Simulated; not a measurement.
**Mo wire along [111], 2 atoms a period: bands by functional and under strain**

Aim: is the Mo wire along [111], 2 atoms a period a metal or a semiconductor?

Calculated with an electronic-structure code; DFT PBE, plane waves, PAW; relaxation of a wire's period, in the first sound run; inputs show where later runs differ.

This is a report of a sequence of runs, with most program output left out.

## 1. Starting point

The cell holds 2 atoms: 2 Mo. Cell: a = 9.034 Å, b = 8.090 Å, c = 2.737 Å, α = 90.0°, β = 90.0°, γ = 90.0°. Vacuum lies along a and b. The structure's axis is c.

## 2. Relaxation of atoms and period

Band widths follow the bond lengths, so the wire is relaxed first. The atoms and the third cell vector are free; the box across stays fixed as vacuum. A Fermi-Dirac smearing is set since the result may be a metal. The pressure printed is a third of the stress's trace over the whole box, vacuum included; only the stress along the axis is relaxed.

The input, input.yaml:

```yaml
crystal:
  lattice:
    - [9.034, 0.0, 0.0]
    - [0.0, 8.09, 0.0]
    - [0.0, 0.0, 2.736640276]
  atoms:
    - { symbol: Mo, position: [0.376355988, 0.420271941, 0.0] }
    - { symbol: Mo, position: [0.623694646, 0.579736044, 0.666666667] }
kpoints:
  mp_grid: { grid: [1, 1, 30] }
scf:
  occupations: { method: fermi_dirac, width: 0.05 }
hamiltonian:
  xc: pbe
relax:
  cell: { fix: [a, b, alpha, beta, gamma] }
  max_steps: 60
```

Launch:

```
> dft run input.yaml --threads 8 --pin off --max-ram 16384MiB --backend cpu --events-out ev --progress --plain --runs-dir out
```

Elapsed: 6.3 s, on 8 threads of Arm Neoverse V1, shared host; peak memory 0.54 GiB; 38 s of CPU time.

Step by step:

| step | energy less that of the first step (eV) | largest force component (eV/Å) | pressure (GPa) | volume (Å³) |
| --- | --- | --- | --- | --- |
| 1 | 0.0000 | 3.0742 | -5.78 | 200.01 |
| 2 | -1.4825 | 1.9667 | -3.22 | 195.41 |
| 3 | -1.4906 | 3.6650 | 3.59 | 192.57 |
| 4 | -1.8411 | 0.9223 | -1.53 | 190.01 |
| 5 | -1.9029 | 0.5092 | -0.85 | 188.39 |
| 6 | -1.9184 | 0.1369 | 0.00 | 186.99 |
| 7 | -1.9201 | 0.0398 | -0.10 | 186.45 |
| 8 | -1.9208 | 0.0129 | -0.07 | 185.82 |
| 9 | -1.9208 | 0.0052 | -0.04 | 185.63 |
| 10* | -1.9202 | 0.0049 | -0.04 | 185.63 |

Relaxation steps marked * repeat the geometry before them on a plane-wave basis chosen anew for their cell, so energy and pressure can jump there.

The run keeps the 2 symmetry operations that it works with, so distortions that break them were not tested.

| cell as run | before | after | change |
| --- | --- | --- | --- |
| c (Å) | 2.737 | 2.540 | -7.2 % |

The atoms that moved most (Å, along periodic axes as changes of fractional coordinates times the final cell, across vacuum about the mean position):

| atom | dx | dy | dz | length |
| --- | --- | --- | --- | --- |
| Mo1 | 0.220 | 0.115 | -0.115 | 0.274 |
| Mo2 | -0.220 | -0.115 | 0.115 | 0.274 |

The relaxed structure:

```xyz
2
Lattice="9.0340 0.0000 0.0000 0.0000 8.0900 0.0000 0.0000 0.0000 2.5399" Properties=species:S:1:pos:R:3
Mo    3.6201    3.5149   -0.1149
Mo    5.4144    4.5752    1.8082
```

Numbers from this step:

* energy at zero smearing: -9905.5326 eV
* cell length along the wire: 2.540 Å

The cell's length comes to 2.540 Å with spin left out.

## 3. The perfect wire

This step: DFT PBE, plane waves, PAW; channels and complex bands of a perfect wire.

At the relaxed period the Bloch states of the perfect wire are found at each energy: those that move forward count the open channels, and those that decay describe how a disturbance dies away inside the wire itself. An energy step of 0.035 eV is under the 0.039 eV that the program asks for its thermal average at 300 K.

The input, input.yaml:

```yaml
crystal:
  lattice:
    - [9.034, 0.0, 0.0]
    - [0.0, 8.09, 0.0]
    - [0.0, 0.0, 2.5399449141]
  atoms:
    - { symbol: Mo, position: [0.400719626, 0.434469115, 0.954753935] }
    - { symbol: Mo, position: [0.599331008, 0.56553887, 0.711912732] }
kpoints:
  mp_grid: { grid: [1, 1, 32] }
  band_path: { path: ["Γ", Z], npoints: 50 }
scf:
  occupations: { method: fermi_dirac, width: 0.05 }
hamiltonian:
  xc: pbe
output:
  transmission:
    e_range: [-2, 2]
    de: 0.035
    kmesh: [1, 1]
    reduced_basis: true
    leads: [[0, 0]]
  dos: { e_range: [-5, 4] }
  write_potential: true
  write_density: true
  volumetric_format: npy
  elf: true
```

Elapsed: 33 s, on 8 threads; peak memory 1.2 GiB; 3.3 min of CPU time.

Numbers from this step:

| Quantity | Value |
| --- | --- |
| energy at zero smearing | -9905.5292 eV |
| channels at the energy nearest the Fermi level, one spin | 5 |
| conductance of the lead as this run defines it | 5.268 G₀ |
| band gap | 0 eV |

Table of open channels of the lead, one spin by energy, zero at the Fermi level:

energy (eV), open channels of the lead, one spin and a bar from the least value:
```
   -2.000       2.00 
   -1.790       3.00 ######
   -1.615       3.00 ######
   -1.405       3.00 ######
   -1.195       3.00 ######
   -0.985       3.00 ######
   -0.810       3.00 ######
   -0.600       3.00 ######
   -0.390       7.00 ##############################
   -0.215       6.00 ########################
   -0.005       5.00 ##################
    0.205       5.00 ##################
    0.415       6.00 ########################
    0.590       5.00 ##################
    0.800       4.00 ############
    1.010       4.00 ############
    1.185       4.00 ############
    1.395       2.00 
    1.605       4.00 ############
    1.815       3.00 ######
```

The slowest values at each energy, most degenerate partners merged, listed up to 1.5 1/Å. The Im kz of the slowest decaying states by energy, zero at the Fermi level:

| energy (eV) | decay 1 (Å⁻¹) | decay 2 (Å⁻¹) | decay 3 (Å⁻¹) | decay 4 (Å⁻¹) |
| --- | --- | --- | --- | --- |
| -2.0000 | 0.0988 | 0.197 | 0.275 | 0.293 |
| -1.7550 | 0.162 | 0.332 | 0.372 | 0.811 |
| -1.5100 | 0.163 | 0.347 | 0.427 | 0.759 |
| -1.2650 | 0.153 | 0.345 | 0.455 | 0.703 |
| -0.9850 | 0.133 | 0.323 | 0.468 | 0.630 |
| -0.7400 | 0.0984 | 0.281 | 0.468 | 0.555 |
| -0.4950 | 0.183 | 0.457 | 0.463 | 0.829 |
| -0.2500 | 0.258 | 0.334 | 0.437 | 0.775 |
| -0.0050 | 0.0815 | 0.387 | 0.408 | 0.713 |
| 0.2400 | 0.0836 | 0.373 | 0.452 | 0.639 |
| 0.4850 | 0.218 | 0.340 | 0.495 | 0.543 |
| 0.7650 | 0.214 | 0.282 | 0.310 | 0.354 |
| 1.0100 | 0.273 | 0.302 | 0.427 | 0.428 |
| 1.2550 | 0.202 | 0.309 | 0.433 | 0.481 |
| 1.5000 | 0.125 | 0.131 | 0.295 | 0.445 |
| 1.7450 | 0.0793 | 0.146 | 0.190 | 0.254 |

Electronic bands along the path, in eV, zero at the Fermi level:

| point | band 11 | band 12 | band 13 | band 14 | band 15 | band 16 | band 17 | band 18 |
| --- | --- | --- | --- | --- | --- | --- | --- | --- |
| Γ | -2.81 | -2.21 | -1.89 | -0.04 | 0.55 | 0.66 | 1.35 | 2.43 |
| halfway | -2.06 | -1.27 | -0.99 | -0.78 | -0.02 | 0.06 | 0.77 | 1.65 |
| Z | -2.50 | -2.49 | -0.36 | 0.33 | 1.31 | 1.74 | 2.36 | 3.08 |

ELF in the ca plane at fractional y = 0.434, with atoms of Mo within 0.2 Å of it. It is the smooth field of the valence electrons, not physical close to the nuclei.

Ten even steps from '_' (0.00) to '@' (0.72), each cell a mean:
```
__________________________
__________________________
..........________________
::::::::::................
----====--::::..........::
--==++++==--::..........::
--==++**++--::..........::
::==++**++--::............
::--==++==--::::::::::::::
--========----------------
++++========----==++++++++
++==------==========++++++
@@%%##==----====--++##%%@@
##@@@@%%++------++%%@@%%##
**%%@@%%++--====**@@@@%%**
@@@@%%**==========**%%@@@@
****==----==++==----==++**
::::::::--++++==--::::::::
::::::--==++++++==--::::::
::::::----======----::::::
....::::::------::::::....
____....................__
__________________________
__________________________
```
Columns run along c (2.5 Å), rows up along a (9.0 Å). Atoms in or near the plane, at fractional coordinates: Mo at (0.95, 0.40).

Valence density in the ca plane at fractional y = 0.434, with atoms of Mo within 0.2 Å of it. It is the smooth field of the valence electrons, not physical close to the nuclei.

Ten steps, logarithmic in the rise over the least value, from '0' (0.0 e/Å³) to '9' (6.5 e/Å³), each cell a mean:
```
0000000000000
0000000000000
0000000000000
0000000000000
0000000000000
0000000000000
1111111111111
2222222222222
2222223333333
3332333444444
4333333444444
5544333444555
8875444456788
9997544567999
9997644568999
9876544456889
6554333334566
3222222222223
1111111111111
0000000000000
0000000000000
0000000000000
0000000000000
0000000000000
```
Columns run along c (2.5 Å), rows up along a (9.0 Å). Atoms in or near the plane, at fractional coordinates: Mo at (0.95, 0.40).

Electrostatic potential energy in the ca plane at fractional y = 0.434, with atoms of Mo within 0.2 Å of it. With pseudopotentials it is smooth inside the atoms' cores, unlike the true potential.

Ten even steps from '0' (-67 eV) to '9' (4 eV), each cell a mean:
```
9999999999999
9999999999999
9999999999999
9999999999999
9999999999999
9999999999999
9999999999999
9999999998899
9999999888888
9999999888888
8999999888888
7788999988777
1246889876421
0014688863000
0003688863000
1135788875311
6678899988766
8899999999988
9999999999999
9999999999999
9999999999999
9999999999999
9999999999999
9999999999999
```
Columns run along c (2.5 Å; values clipped at the 3rd and 97th percentile), rows up along a (9.0 Å). Atoms in or near the plane, at fractional coordinates: Mo at (0.95, 0.40).

By hand: the program gives 5.5846 × 10^14 S/m² over the cell's cross-section of 73.09 Å² = 7.309 × 10^-19 m², so one cell conducts 4.082 × 10^-4 S. Divided by G0 = 2e²/h = 7.748 × 10^-5 S this is 5.27 G0, a resistance of 2.45 kΩ.

At the computed energy nearest the Fermi level there are 5 channels a spin, and the thermal average gives 5.27 G₀.

## 4. Levels at the same atoms, level LDA, cutoff 420 eV

This step: DFT LDA, plane waves, PAW; bands of a perfect wire at the PBE geometry.

The atoms stay at the PBE geometry and the functional changes. At fixed atoms LDA and the gradient-corrected functionals usually give like bands; this run checks that. Against the first PBE run of this kind, the mesh along the wire has 24 points against 32.

input.yaml, the sections that differ from step 3:

```yaml
kpoints:
  mp_grid: { grid: [1, 1, 24] }
  band_path: { path: ["Γ", Z], npoints: 50 }
hamiltonian:
  xc: lda
# crystal, scf: as in step 3
# output: removed
```

Wall time 1.7 s (8 threads); peak memory 0.46 GiB.

This step gave:

| Item | Value |
| --- | --- |
| energy at zero smearing | -9678.3606 eV |

Electronic bands along the path, in eV, zero at the Fermi level:

| point | band 11 | band 12 | band 13 | band 14 | band 15 | band 16 | band 17 | band 18 |
| --- | --- | --- | --- | --- | --- | --- | --- | --- |
| Γ | -2.77 | -2.17 | -1.90 | -0.06 | 0.56 | 0.68 | 1.37 | 2.53 |
| halfway | -2.02 | -1.24 | -1.00 | -0.78 | 0.00 | 0.09 | 0.75 | 1.66 |
| Z | -2.46 | -2.46 | -0.32 | 0.32 | 1.30 | 1.71 | 2.38 | 3.12 |

Bands cross the Fermi level, as under PBE at the relaxed period.

## 5. Levels at the same atoms, level PBEsol, cutoff 420 eV

This step: DFT PBEsol, plane waves, PAW; bands of a perfect wire at the PBE geometry.

Edit input.yaml of step 4 so:

```diff
@@ -14,2 +14,2 @@
 hamiltonian:
-  xc: lda
+  xc: pbesol
```

Run time: 1.2 s. Hardware: 8 threads; peak memory 0.47 GiB; 7.8 s of CPU time.

The electronic bands at the labelled points (eV, zero at the Fermi level):

| point | band 11 | band 12 | band 13 | band 14 | band 15 | band 16 | band 17 | band 18 |
| --- | --- | --- | --- | --- | --- | --- | --- | --- |
| Γ | -2.80 | -2.19 | -1.89 | -0.05 | 0.56 | 0.68 | 1.36 | 2.51 |
| halfway | -2.04 | -1.26 | -1.01 | -0.78 | -0.01 | 0.07 | 0.76 | 1.66 |
| Z | -2.48 | -2.48 | -0.34 | 0.32 | 1.31 | 1.73 | 2.38 | 3.09 |

Bands cross the Fermi level, as under PBE at the relaxed period.

## 6. Another level of theory, level r2SCAN, cutoff 500 eV

This step: DFT r2SCAN, plane waves, PAW; bands of a perfect wire at the PBE geometry.

The atoms stay at the PBE geometry and the functional changes. r2SCAN also reads the kinetic-energy density; it often gives larger moments and wider gaps than PBE, at a higher cost. Against the first PBE run of this kind, the cutoff is 500 eV against 420 and the mesh along the wire has 24 points against 32.

Edit input.yaml of step 5 so:

```diff
@@ -14,2 +14,2 @@
 hamiltonian:
-  xc: pbesol
+  xc: r2scan
```

The job ended after 3.3 s (8 threads; peak memory 0.83 GiB).

Bands cross the Fermi level, as under PBE at the relaxed period.

## 7. Two-component spinors

This step: DFT PBE, plane waves, fully relativistic PAW; bands of a perfect wire with spin-orbit coupling.

Spin-orbit coupling mixes the spins and splits bands that cross or touch without it, so it can open or close channels. Fully relativistic datasets take the place of the scalar ones. Against the first PBE run of this kind, the mesh along the wire has 20 points against 32.

input.yaml, the sections that differ from step 6:

```yaml
kpoints:
  mp_grid: { grid: [1, 1, 20] }
  band_path: { path: ["Γ", Z], npoints: 50 }
hamiltonian:
  xc: pbe
  pseudopotentials: { kind: paw_fr }
magnetization:
  noncollinear: true
  spin_orbit: true
# crystal, scf: as in step 6
```

Run time: 8.8 s. Hardware: 8 threads; peak memory 1.1 GiB; 66 s of CPU time.

Numbers from this step:

| Quantity | Value |
| --- | --- |
| energy at zero smearing | -9907.8462 eV |

The electronic bands at the labelled points (eV, zero at the Fermi level):

```csv
point,band 25,band 26,band 27,band 28,band 29,band 30,band 31,band 32
Γ,-1.87,-1.87,-0.03,-0.03,0.57,0.57,0.67,0.67
halfway,-0.97,-0.97,-0.76,-0.76,-0.01,-0.01,0.08,0.08
Z,-0.34,-0.34,0.35,0.35,1.33,1.33,1.76,1.76
```

Bands cross the Fermi level, as under PBE at the relaxed period, with no moment.

## 8. Strain along the wire, period over the relaxed period 1.1, k-mesh 1×1×22

This step: DFT PBE, plane waves, PAW; relaxation at a fixed period.

The period is set to 1.1 times the relaxed one and the atoms relax within it: strain changes bond lengths and angles, which shifts the bands against each other. Against the first PBE run of this kind, the mesh along the wire has 22 points against 32.

The cell differs from the one that the last finished run ended in (c 2.540 → 2.794 Å).

The input, input.yaml:

```yaml
crystal:
  lattice:
    - [9.034, 0.0, 0.0]
    - [0.0, 8.09, 0.0]
    - [0.0, 0.0, 2.7939394055]
  atoms:
    - { symbol: Mo, position: [0.400719626, 0.434469115, 0.954753935] }
    - { symbol: Mo, position: [0.599331008, 0.56553887, 0.711912732] }
kpoints:
  mp_grid: { grid: [1, 1, 22] }
  band_path: { path: ["Γ", Z], npoints: 50 }
scf:
  occupations: { method: fermi_dirac, width: 0.05 }
hamiltonian:
  xc: pbe
relax:
  max_steps: 40
  f_tol: 0.02
output:
  stress: true
```

It took 4.5 s on 8 threads; peak memory 0.52 GiB.

(Continued in part 2 of 2.)

[Logs are printed without paths, hosts, clocks, repeated set-up lines and the standing remarks that a program may print on its own settings, such as how far it seeks lower states.]

[Hosts, paths, dates, database ids (printed as entryN), source tags and the programs' standing remarks are cut or masked in the printed files.]
